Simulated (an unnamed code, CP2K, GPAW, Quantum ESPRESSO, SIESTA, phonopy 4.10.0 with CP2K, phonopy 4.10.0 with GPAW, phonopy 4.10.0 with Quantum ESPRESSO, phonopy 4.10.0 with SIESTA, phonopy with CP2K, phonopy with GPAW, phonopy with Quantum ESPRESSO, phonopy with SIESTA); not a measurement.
# ZrTe3Pb (Pm-3m): zone-centre modes from displaced atoms

Wanted: relaxed cell and Γ modes of ZrTe3Pb (Pm-3m), from more than one program.

Main program and level: Quantum ESPRESSO 7.5; DFT PBEsol, scalar-relativistic, plane waves, PseudoDojo norm-conserving pseudopotentials (first level).

The structure was built from a prototype and need not be the compound's stable phase.

## (1) The structure

Symmetry: Pm-3m, No. 221, cubic system. Conventional cell: a = 5.684 Å, b = 5.684 Å, c = 5.684 Å, α = 90.00°, β = 90.00°, γ = 90.00°. Nearest to Pb lie 12 Te at 4.02 Å. Nearest to Zr lie 6 Te at 2.84 Å. Te has 2 Zr at 2.84 Å nearest. Farther neighbours and most contacts between anions are not listed.

Structure file:

```cif
data_structure
_symmetry_space_group_name_H-M 'P 1'
_symmetry_Int_Tables_number 1
_cell_length_a 5.6842
_cell_length_b 5.6842
_cell_length_c 5.6842
_cell_angle_alpha 90.000
_cell_angle_beta 90.000
_cell_angle_gamma 90.000
_cell_volume 183.66
loop_
_atom_site_label
_atom_site_type_symbol
_atom_site_fract_x
_atom_site_fract_y
_atom_site_fract_z
_atom_site_occupancy
Pb1 Pb 0.00000 0.00000 0.00000 1
Zr2 Zr 0.50000 0.50000 0.50000 1
Te3 Te 0.50000 0.50000 0.00000 1
Te4 Te 0.50000 0.00000 0.50000 1
Te5 Te 0.00000 0.50000 0.50000 1
```

## (2) A probe with smearing

A cheap run with smearing and empty bands tells whether the crystal has a gap, which sets the smearing width and the k meshes later on.

This step: DFT PBEsol, scalar-relativistic, plane waves, PAW; PAW set soft_1 (unnamed code).

Input file input.yaml:

```yaml
crystal:
  lattice:
    - [5.6842, 0.0, 0.0]
    - [0.0, 5.6842, 0.0]
    - [0.0, 0.0, 5.6842]
  atoms:
    - { symbol: Pb, position: [0.0, 0.0, 0.0] }
    - { symbol: Zr, position: [0.5, 0.5, 0.5] }
    - { symbol: Te, position: [0.5, 0.5, 0.0] }
    - { symbol: Te, position: [0.5, 0.0, 0.5] }
    - { symbol: Te, position: [0.0, 0.5, 0.5] }
kpoints:
  mp_grid: { grid: [4, 4, 4] }
hamiltonian:
  xc: pbesol
  pseudopotentials: { kind: paw, paw: { folder: soft_1 }, xc_functional: pbe }
scf:
  occupations: { method: gaussian, width: 0.1 }
output:
  forces: true
  stress: true
  eigenvalues: true
```

Launch:

```bash
$ dft run input.yaml --threads 4 --pin off --max-ram 9216MiB --backend cpu --events-out ev --progress --plain --runs-dir out
```

The runs that follow: the level's own cell, Quantum ESPRESSO PBEsol; forces on displaced atoms, Quantum ESPRESSO PBEsol (own cell); force constants by phonopy, Quantum ESPRESSO PBEsol (own cell); relaxing the cell, SIESTA PBEsol DZP; displaced cells, SIESTA PBEsol DZP (own cell); from forces to phonons, SIESTA PBEsol DZP (own cell); side by side: Quantum ESPRESSO PBEsol PseudoDojo 68 (own cell) and SIESTA PBEsol DZP (own cell); forces on displaced atoms, GPAW LDA dzp; force constants by phonopy, GPAW LDA dzp; side by side: Quantum ESPRESSO PBEsol PseudoDojo 68 (own cell) and GPAW LDA dzp; forces on displaced atoms, CP2K GFN1-xTB; force constants by phonopy, CP2K GFN1-xTB; side by side: Quantum ESPRESSO PBEsol PseudoDojo 68 (own cell) and CP2K GFN1-xTB; the ladder. Settings of the main run: X PBEsol, P PseudoDojo norm-conserving, cutoff 68 Ry, smearing width 0.00735 Ry, 6×6×6 k-mesh, own relaxed cell on, 1×1×1 supercell, displacement 0.01 Å, n displaced cells 3.

**Question.** What will these runs give for the highest and lowest optical mode, Quantum ESPRESSO PBEsol PseudoDojo 68 (own cell); and highest optical zone-centre mode (first level)?

With Quantum ESPRESSO PBEsol the optical modes of ZrTe3Pb at the zone centre run from 74i to 213 cm⁻¹, so the structure is a saddle point at this level. In the first level's cell, GPAW LDA dzp misses Quantum ESPRESSO PBEsol PseudoDojo 68 by 3.9 %, and CP2K GFN1-xTB, the farthest, misses it by 32 % of its highest frequency (root mean square). Each in its own relaxed cell, SIESTA PBEsol DZP misses Quantum ESPRESSO PBEsol PseudoDojo 68 by 7.1 % of its highest frequency (root mean square).

| Item | Value |
| --- | --- |
| highest and lowest optical mode, Quantum ESPRESSO PBEsol PseudoDojo 68 (own cell) | 213 and -74 cm⁻¹ |
| highest and lowest optical mode, SIESTA PBEsol DZP (own cell) | 242 and -78 cm⁻¹ |
| highest and lowest optical mode, GPAW LDA dzp | 215 and -77 cm⁻¹ |
| highest and lowest optical mode, CP2K GFN1-xTB | 306 and -135 cm⁻¹ |
| highest optical zone-centre mode (no LO-TO term) (first level) | 213.2 cm⁻¹ |

Of the further levels SIESTA PBEsol DZP (own cell) and GPAW LDA dzp stand closest, 7.8 % apart by the same measure. Imaginary modes count as negative numbers here; near zero a small change of the force constants moves a frequency far, so these shares overstate differences in soft modes and another measure could rank the levels otherwise. The forces of GPAW LDA dzp don't sum to zero, a ripple of the grid, which takes part in the differences above. Every level has imaginary modes at the zone centre, so this structure is a saddle point. Fitted and semiempirical models are trusted only near the systems that they were fitted to. These are harmonic frequencies at zero temperature: anharmonic shifts and linewidths and thermal expansion are left out. Spin-orbit coupling is left out, which can matter for the heavy elements here. In a metal the frequencies hang on the k mesh and the smearing, most of all near Kohn anomalies. The unnamed code's run uses PAW files made for PBE under another functional. The structure is a hypothetical one, built on a prototype. The electrons are smeared by 0.0999611 and 0.1 eV in the forces, which acts like an electron temperature; in a metal or semimetal, modes can move by several per cent with it and with the k mesh.

Measured cost of this study's runs, whether or not they are used above (ZrTe3Pb, 5 atoms), on shared hosts:

| program | run | level | k-mesh | cutoff | basis | supercell | hardware | wall time |
| --- | --- | --- | --- | --- | --- | --- | --- | --- |
| unnamed code | SCF | PBEsol | 4×4×4 | 420 eV | – | – | 4 threads of Arm Neoverse V1 | 2.5 s |

[Host names and launcher messages were left out of these logs when they were recorded.]

[Logs are printed without paths, hosts, clocks, repeated set-up lines and the standing remarks that a program may print on its own settings, such as how far it seeks lower states.]

[Hosts, paths, dates, database ids (printed as entryN), source tags and the programs' standing remarks are cut or masked in the printed files.]
